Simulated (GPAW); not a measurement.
# As K-edge XANES of zinc-blende (GaAs)₁₋ₓ(AlAs)ₓ at x = 0.125, part 2 of 3

Aim: the As K edge in zinc-blende (GaAs)₁₋ₓ(AlAs)ₓ at x = 0.125, one member of a composition series.

GPAW 26.7.0; X-ray absorption from dipole matrix elements to empty bands, plane-wave PAW PBE.

So far. Step 3 (The field without a hole): The mesh shows a gap of 0.71 eV. The excited electron is kept all the same, so that all members of the series, with or without a gap, are treated alike.

## Step 5: Spectrum with XCH, As atom 2

The holes are 8.0 Å apart. In GPAW the data set carries the hole's charge, so charge=0 means a charged cell and charge=-1 a neutral one. The excited electron is kept in the cell, where it fills the lowest empty states and screens the hole. After the field has converged, empty bands are computed with the density fixed and the dipole matrix elements are summed.

The absorber has 4 Ga at 2.45 Å (tetrahedral).

xas.py

```python
import numpy as np
from ase import Atoms
from ase.parallel import parprint, paropen
from gpaw import GPAW, PW, FermiDirac, Mixer, MixerDif, setup_paths
from gpaw.test import gen
setup_paths.insert(0, '.')
gen('As', name='fch1s', xcname='PBE', corehole=(1, 0, 1), write_xml=True)
from gpaw.mpi import world
world.barrier()

atoms = Atoms('GaAsGaAsGaAsGaAsGaAsGaAsAlAsGaAs',
    cell=[[0, 5.654, 5.654],
     [5.654, 0, 5.654],
     [5.654, 5.654, 0]],
    scaled_positions=[[0.0002771, 0.0011362, 0.9995288],
     [0.123968, 0.1259637, 0.1261633],
     [0.0012546, 0.9978324, 0.5011189],
     [0.1262432, 0.1247346, 0.624294],
     [0.9973442, 0.5013161, 0.0013959],
     [0.1267006, 0.6255984, 0.1230652],
     [0.9977422, 0.4998143, 0.4982937],
     [0.1220815, 0.6232799, 0.6263336],
     [0.4990655, 0.0017495, 0.0020972],
     [0.6248799, 0.1285277, 0.1249373],
     [0.5015873, 0.0015381, 0.5002966],
     [0.6258728, 0.1256143, 0.6267846],
     [0.4998948, 0.5017049, 0.0001626],
     [0.6218775, 0.6263961, 0.1266115],
     [0.4971151, 0.5008747, 0.5022095],
     [0.6224832, 0.6261204, 0.6269746]],
    pbc=True)
atoms.calc = calc = GPAW(legacy_gpaw=True, mode=PW(400, force_complex_dtype=True), xc='PBE', setups={1: 'fch1s'},
    kpts={'size': (3, 3, 3), 'gamma': True}, occupations=FermiDirac(0.04),
    charge=-1, mixer=Mixer(0.1, 5, 50), maxiter=150,
    convergence={'density': 0.0001, 'eigenstates': 1e-6}, txt='scf.txt')
energy = atoms.get_potential_energy() + calc.get_reference_energy()
ef = calc.get_fermi_level()
out = dict(energy=energy, fermi=ef, forces=atoms.get_forces().tolist())
parprint(f'all-electron energy {energy:.4f} eV, Fermi level {ef:.4f} eV')
ev = np.array([[calc.get_eigenvalues(k, s) for k in range(len(calc.get_ibz_k_points()))] for s in range(calc.get_number_of_spins())])
out['homo'], out['lumo'], out['counts'] = ev[ev < ef].max(), ev[ev > ef].min(), sorted(set((ev < ef).sum((0, 2)).tolist()))
out['filled'] = (ev[:, 0] < ef).sum(1).tolist()

from ase.units import Ha
from gpaw.xas import dipole_matrix_elements
nb = int(calc.get_number_of_electrons() / 2) + 185
top, nb = nb, nb + 8 + nb // 12
nscf = calc.fixed_density(kpts={'size': (4, 4, 4), 'gamma': True}, nbands=nb,
    convergence={'bands': top, 'eigenstates': 5e-3}, maxiter=60, txt='nscf.txt')
cell = atoms.cell.array
ops = [cell.T @ U.T @ np.linalg.inv(cell.T) for U in nscf.wfs.kd.symmetry.op_scc]
filled = [32]  # bands filled in the ground state, by spin
E = np.arange(-6, 30, 0.1)
fwhm = np.interp(E, [4, 25], [2.14, 3.5])
Y, X, zero, highest = 0, 0, 1e9, 1e9
for spin in range(nscf.get_number_of_spins()):
    wfs = nscf.wfs
    mine = wfs.bd.get_slice()  # this rank's bands
    A = dipole_matrix_elements(wfs.setups[1])
    eps = np.zeros((wfs.kd.nibzkpts, nb))
    d = np.zeros((3, A.shape[1], wfs.kd.nibzkpts, nb), complex)
    for kpt in wfs.kpt_u:
        if kpt.s == spin and 1 in kpt.P_ani:
            eps[kpt.k, mine] = kpt.eps_n * Ha
            d[:, :, kpt.k, mine] = (kpt.weight * wfs.nspins / 2) ** 0.5 * np.inner(A, kpt.P_ani[1])
    world.sum(eps)
    world.sum(d)
    T = np.einsum('amkn,bmkn->abkn', d, d.conj()).real
    T = sum(np.einsum('ai,ijkn,bj->abkn', R, T, R) for R in ops) / len(ops)
    empty = np.ones_like(eps, bool) & (np.arange(nb) >= filled[spin])
    zero, highest = min(zero, eps[empty].min()), min(highest, eps[:, top - 1].min())
    lines = [(eps, T, empty)] if spin == 0 else lines + [(eps, T, empty)]
for eps, T, empty in lines:
    f = np.einsum('aakn->akn', T).reshape(3, -1)
    x = eps.ravel() - zero
    w = np.interp(x, E, fwhm) / 2.35482
    g = np.exp(-0.5 * ((E[:, None] - x) / w) ** 2) / (w * (2 * np.pi) ** 0.5)
    Y = Y + (f * empty.ravel()) @ g.T
    X = X + (f * ~empty.ravel()) @ g.T
out.update(E=E.round(2).tolist(), xas=Y.tolist(), xes=X.tolist(), zero=zero, valid=highest - zero, nk=len(eps), nb=nb)
for i in range(0, len(E), 10):
    parprint(f'{E[i]:7.2f}', *(f'{v:10.3e}' for v in Y[:, i]))
import json
with paropen('out.json', 'w') as f:
    json.dump(out, f)
```

Run with:

```console
$ OMP_NUM_THREADS=1 mpirun -n 4 gpaw python xas.py
```

Numbers of over 12 decimals in the logs are rounded to 6 here.

Log:

```text
Input parameters:
  charge: -1
  convergence: {density: 0.0001,
                eigenstates: 1e-06}
  kpts: {gamma: True,
         size: (3, 3, 3)}
  maxiter: 150
  mixer: {backend: pulay,
          beta: 0.1,
          method: separate,
          nmaxold: 5,
          weight: 50}
  mode: {ecut: 400.0,
         force_complex_dtype: True,
         name: pw}
  occupations: {fixmagmom: False,
                name: fermi-dirac,
                width: 0.04}
  setups: {1: fch1s}
  xc: PBE

Initialize ...

[... PAW data sets ...]

Reference energy: -856908.308486  # eV

Spin-paired calculation

[... convergence settings ...]
Symmetries present (total): 1
  [... symmetry matrices ...]

27 k-points: 3 x 3 x 3 Monkhorst-Pack grid
14 k-points in the irreducible part of the Brillouin zone
       k-points in crystal coordinates                weights
   0:     0.00000000    0.00000000    0.00000000          1/27
   1:     0.00000000    0.00000000    0.33333333          2/27
   2:     0.00000000    0.33333333   -0.33333333          2/27
   3:     0.00000000    0.33333333    0.00000000          2/27
   4:     0.00000000    0.33333333    0.33333333          2/27
   5:     0.33333333   -0.33333333   -0.33333333          2/27
   6:     0.33333333   -0.33333333    0.00000000          2/27
   7:     0.33333333   -0.33333333    0.33333333          2/27
   8:     0.33333333    0.00000000   -0.33333333          2/27
   9:     0.33333333    0.00000000    0.00000000          2/27
          ...
  13:     0.33333333    0.33333333    0.33333333          2/27

Wave functions: Plane wave expansion
  Cutoff energy: 400.000 eV
  Number of coefficients (min, max): 6534, 6615
  Pulay-stress correction: 0.000000 eV/Ang^3 (de/decut=0.000000)
  Using FFTW library
  Wavefunction extrapolation:
    Improved wavefunction reuse through dual PAW basis

Occupation numbers: Fermi-Dirac:
  width: 0.0400  # eV

Eigensolver
   Davidson(niter=2)

Densities:
  Coarse grid: 40*40*40 grid
  Fine grid: 80*80*80 grid
  Total Charge: 0.000000

Density mixing:
  Method: separate
  Backend: pulay
  Linear mixing parameter: 0.1
  old densities: 5
  Width of damping distribution: 1.1
  Damping of long wavelength oscillations: 50

[... Hamiltonian set-up ...]
Number of atoms: 16
Number of atomic orbitals: 64
Number of bands in calculation: 43
Number of valence electrons: 65
Bands to converge: occupied

... initialized

Initializing position-dependent things.

Density initialized from atomic densities
Creating initial wave functions:
  43 bands from LCAO basis set

                          Ga
                 Ga
                            As

                    As
                        Ga
                     As
             AsAl          AsGa
                 Ga
                  As
        Ga
                    As
                        Ga
           As

Atomic positions and initial magnetic moments

Positions:
   0 Ga     5.657760    5.652903    0.007991    ( 0.0000,  0.0000,  0.0000)
   1 As     1.425526    1.414242    1.413114    ( 0.0000,  0.0000,  0.0000)
   2 Ga     8.475071    2.840420    5.648838    ( 0.0000,  0.0000,  0.0000)
   3 As     4.235008    4.243537    1.419028    ( 0.0000,  0.0000,  0.0000)
   4 Ga     2.842334    5.646877    8.473425    ( 0.0000,  0.0000,  0.0000)
   5 As     4.232944    1.412176    4.253499    ( 0.0000,  0.0000,  0.0000)
   6 Ga     5.643303    8.458587    8.467184    ( 0.0000,  0.0000,  0.0000)
[...]
13 As     4.257505    4.231957    7.057739    ( 0.0000,  0.0000,  0.0000)
  14 Ga     5.671438    5.650181    5.642634    ( 0.0000,  0.0000,  0.0000)
  15 As     7.084999    7.064434    7.059605    ( 0.0000,  0.0000,  0.0000)

Unit cell:
           periodic     x           y           z      points  spacing
  1. axis:    yes    0.000000    5.654000    5.654000    40     0.1632
  2. axis:    yes    5.654000    0.000000    5.654000    40     0.1632
  3. axis:    yes    5.654000    5.654000    0.000000    40     0.1632

  Lengths:   7.995963   7.995963   7.995963
  Angles:   60.000000  60.000000  60.000000

Effective grid spacing dv^(1/3) = 0.1781

iter:   1   -78.926947
iter:   2   -77.590225   -2.13  -0.85
iter:   3   -76.109143   -1.43  -0.90
iter:   4   -76.139501   -2.23  -1.16
iter:   5   -76.061605   -2.60  -1.30
iter:   6   -76.084064   -2.57  -1.84
iter:   7   -76.035089   -3.10  -2.07
iter:   8   -76.036971   -4.35  -2.65
iter:   9   -76.034584c  -4.32  -2.56
iter:  10   -76.034573c  -5.61  -3.02
iter:  11   -76.034528c  -6.27c -3.13
iter:  12   -76.034517c  -6.41c -3.33
iter:  13   -76.034515c  -6.94c -3.43
iter:  14   -76.034518c  -7.16c -3.52
iter:  15   -76.034525c  -7.15c -3.63
iter:  16   -76.034525c  -7.96c -4.42c

Converged after 16 iterations.

Dipole moment: (-28.472471, -27.893280, -27.621970) |e|*Ang

Energy contributions relative to reference atoms: (reference = -856908.308486)

Kinetic:       +236.563563
Potential:     -213.222960
External:        +0.000000
XC:             -99.431803
Entropy (-ST):   -0.007933
Local:           +0.060641
SIC:             +0.000000
--------------------------
Free energy:    -76.038491
Extrapolated:   -76.034525

Showing only first 2 kpts
 Kpt  Band  Eigenvalues  Occupancy
  0    30      4.76968    2.00000
  0    31      4.77082    2.00000
  0    32      5.01539    2.00000
  0    33      5.85967    1.99972

  1    30      4.46401    2.00000
  1    31      4.46773    2.00000
  1    32      5.85044    1.99978
[...]
Fermi level: 6.21493

No gap
No difference between direct/indirect transitions

Forces in eV/Ang:
  0 Ga   -0.49882   -0.50161   -0.46780
  1 As   -0.01596   -0.02177    0.02231
  2 Ga    0.51400    0.48516   -0.49150
  3 As    0.02256    0.01084    0.12862
  4 Ga    0.46256   -0.49820    0.48622
  5 As    0.01715    0.12377   -0.01329
  6 Ga    0.05656    0.01473   -0.01885
[...]
13 As   -0.00917    0.01018   -0.12253
 14 Ga    0.02218    0.03490    0.01711
 15 As   -0.00696    0.01178    0.00488
Scalar-relativistic atomic PBE calculation for As (Arsenic, Z=33)
Core hole in 1s state (1s occupation: 1.0)
600 radial gridpoints.
|------------------------------------------------|
|------------------------------------------------|
[... the atom generator's iteration count ...]

Energy contributions:
-------------------------
Kinetic:    +1851.248669
XC:           -73.531634
Potential:  -3600.166259
-------------------------
Total:      -1822.449223

state      eigenvalue         ekin         rmax
-----------------------------------------------
1s^1.0 :  -445.263957   560.000236        0.030
2s^2.0 :   -58.288052   111.893877        0.167
2p^6.0 :   -52.217924   110.227557        0.132
3s^2.0 :    -8.061247    26.339154        0.508
3p^6.0 :    -5.996830    24.149555        0.501
3d^10.0:    -2.360744    19.310469        0.452
4s^2.0 :    -0.971867     3.776914        1.511
4p^3.0 :    -0.567835     2.620394        1.753
-----------------------------------------------
(units: Bohr and Hartree)

Generating PAW setup
Kinetic energy of the core from tauc = 1855.494658136941
Cutoffs:
rc(s)=2.000
rc(p)=2.000
rc(d)=2.000
rc(vbar)=1.800
rc(comp)=2.000
rc(nct)=2.000

Kinetic energy of the core states: 1835.833659
Charge: 1.0
Core electrons: 27.0
Valence electrons: 5.0
Pseudo-core charge: 0.751850
Shape function alpha=2.500
Pseudo-electron charge 6.366203
state    eigenvalue         norm
--------------------------------
4s(2) :    -0.971867     1.258173
*s    :     0.028133
4p(3) :    -0.567835     1.032669
*p    :     0.432165
*d    :     0.000000
--------------------------------

Diagonalizing with gridspacing h=0.050

state   all-electron     PAW
-------------------------------
4s:      -0.971867    -0.972276
4p:      -0.567835    -0.568225
*d:                   -0.128592
*f:                   -0.019690
-------------------------------
all-electron energy -856984.3430 eV, Fermi level 6.2149 eV
[...]
27.00  1.031e-07  1.024e-07  1.030e-07
  28.00  8.046e-08  7.982e-08  8.033e-08
  29.00  6.129e-08  6.086e-08  6.121e-08
```

Run time: 5.9 min. Hardware: 4 MPI ranks of Arm Neoverse V1, shared host; peak memory 0.72 GiB.

The As K spectrum, As atom 2, excited-electron core hole (neutral cell) (energy from the bottom of the conduction band, which holds the excited electron; intensity scaled to a mean of 1 over the first 20 eV):

```
E (eV)  intensity
  -2.0       0.00
  -1.0       0.02
   0.0       0.20
   1.0       0.74
   2.0       1.18
   3.0       1.22
   4.0       1.43
   5.0       1.46
   6.0       1.24
   7.0       1.27
   8.0       1.27
   9.0       1.16
  10.0       0.99
  11.0       0.84
  12.0       0.81
  13.0       0.84
  14.0       0.83
  15.0       0.76
  16.0       0.73
  17.0       0.79
  18.0       0.89
  19.0       0.90
  20.0       0.88
  21.0       0.89
  22.0       0.90
  23.0       0.88
  24.0       0.93
  25.0       1.04
  26.0       1.07
  27.0       0.93
```

Main maxima below 27 eV (height): 4.6 eV (1.51), 7.6 eV (1.29), 13.4 eV (0.84), 18.6 eV (0.91) and 25.6 eV (1.07). A K edge sees empty p states on the absorber.

The energy difference (zero at 11902 eV) isn't read as a photon energy: for so heavy an absorber the terms left out (the hole's spin, the functional's error) amount to tens of eV or more.

## Step 6: Reference energy of the cell

The absorbing element, whose data set is made anew, changes for the next run, so it gets a reference energy of its own.

scf.py

```python
import numpy as np
from ase import Atoms
from ase.parallel import parprint, paropen
from gpaw import GPAW, PW, FermiDirac, Mixer, MixerDif, setup_paths
from gpaw.test import gen
setup_paths.insert(0, '.')
gen('Ga', name='nch1s', xcname='PBE', corehole=(1, 0, 0), write_xml=True)
from gpaw.mpi import world
world.barrier()

atoms = Atoms('GaAsGaAsGaAsGaAsGaAsGaAsAlAsGaAs',
    cell=[[0, 5.654, 5.654],
     [5.654, 0, 5.654],
     [5.654, 5.654, 0]],
    scaled_positions=[[0.0002771, 0.0011362, 0.9995288],
     [0.123968, 0.1259637, 0.1261633],
     [0.0012546, 0.9978324, 0.5011189],
     [0.1262432, 0.1247346, 0.624294],
     [0.9973442, 0.5013161, 0.0013959],
     [0.1267006, 0.6255984, 0.1230652],
     [0.9977422, 0.4998143, 0.4982937],
     [0.1220815, 0.6232799, 0.6263336],
     [0.4990655, 0.0017495, 0.0020972],
     [0.6248799, 0.1285277, 0.1249373],
     [0.5015873, 0.0015381, 0.5002966],
     [0.6258728, 0.1256143, 0.6267846],
     [0.4998948, 0.5017049, 0.0001626],
     [0.6218775, 0.6263961, 0.1266115],
     [0.4971151, 0.5008747, 0.5022095],
     [0.6224832, 0.6261204, 0.6269746]],
    pbc=True)
atoms.calc = calc = GPAW(legacy_gpaw=True, mode=PW(400, force_complex_dtype=True), xc='PBE', setups={0: 'nch1s'},
    kpts={'size': (3, 3, 3), 'gamma': True}, occupations=FermiDirac(0.02),
    charge=0, mixer=Mixer(0.1, 5, 50), maxiter=150,
    convergence={'density': 0.0001, 'eigenstates': 1e-6}, txt='scf.txt')
energy = atoms.get_potential_energy() + calc.get_reference_energy()
ef = calc.get_fermi_level()
out = dict(energy=energy, fermi=ef, forces=atoms.get_forces().tolist())
parprint(f'all-electron energy {energy:.4f} eV, Fermi level {ef:.4f} eV')
ev = np.array([[calc.get_eigenvalues(k, s) for k in range(len(calc.get_ibz_k_points()))] for s in range(calc.get_number_of_spins())])
out['homo'], out['lumo'], out['counts'] = ev[ev < ef].max(), ev[ev > ef].min(), sorted(set((ev < ef).sum((0, 2)).tolist()))
out['filled'] = (ev[:, 0] < ef).sum(1).tolist()
import json
with paropen('out.json', 'w') as f:
    json.dump(out, f)
```

Run with:

```console
$ OMP_NUM_THREADS=1 mpirun -n 4 gpaw python scf.py
```

Log:

```text
Input parameters:
  convergence: {density: 0.0001,
                eigenstates: 1e-06}
  kpts: {gamma: True,
         size: (3, 3, 3)}
  maxiter: 150
  mixer: {backend: pulay,
          beta: 0.1,
          method: separate,
          nmaxold: 5,
          weight: 50}
  mode: {ecut: 400.0,
         force_complex_dtype: True,
         name: pw}
  occupations: {fixmagmom: False,
                name: fermi-dirac,
[...]
4s(2) :    -0.328732     1.135119
*s    :     0.671268
4p(1) :    -0.094810     1.011555
*p    :     0.905190
*d    :     0.000000
--------------------------------

Diagonalizing with gridspacing h=0.050

state   all-electron     PAW
-------------------------------
4s:      -0.328732    -0.328886
4p:      -0.094810    -0.094897
*d:                    0.028969
*f:                    0.063419
-------------------------------
all-electron energy -868886.6916 eV, Fermi level 5.2152 eV
[key lines of the parts left out:]
Converged after 16 iterations.
Dipole moment: (-27.757609, -27.168128, -26.919080) |e|*Ang
Free energy:    -66.778053
Fermi level: 5.21518
```

The job ended after 43 s (4 MPI ranks; peak memory 0.32 GiB; 2.9 min of CPU time).

Reference energy: -868886.692 eV with the cores included.

[end of part 2 of 3]

[Banner, clock and machine lines of the logs are left out without a mark of their own.]

[Logs are printed without paths, hosts, clocks, repeated set-up lines and the standing remarks that a program may print on its own settings, such as how far it seeks lower states.]

[Hosts, paths, dates, database ids (printed as entryN), source tags and the programs' standing remarks are cut or masked in the printed files.]

[Lists of maxima count a maximum above −3 eV only where it reaches 4 % of the highest in the window and stands out from its surroundings by 2 % of it (1.5 % where it reaches 55 %); shoulders and weaker maxima are passed over, and of the rest the first, up to two pre-edge ones and the few strongest are named.]
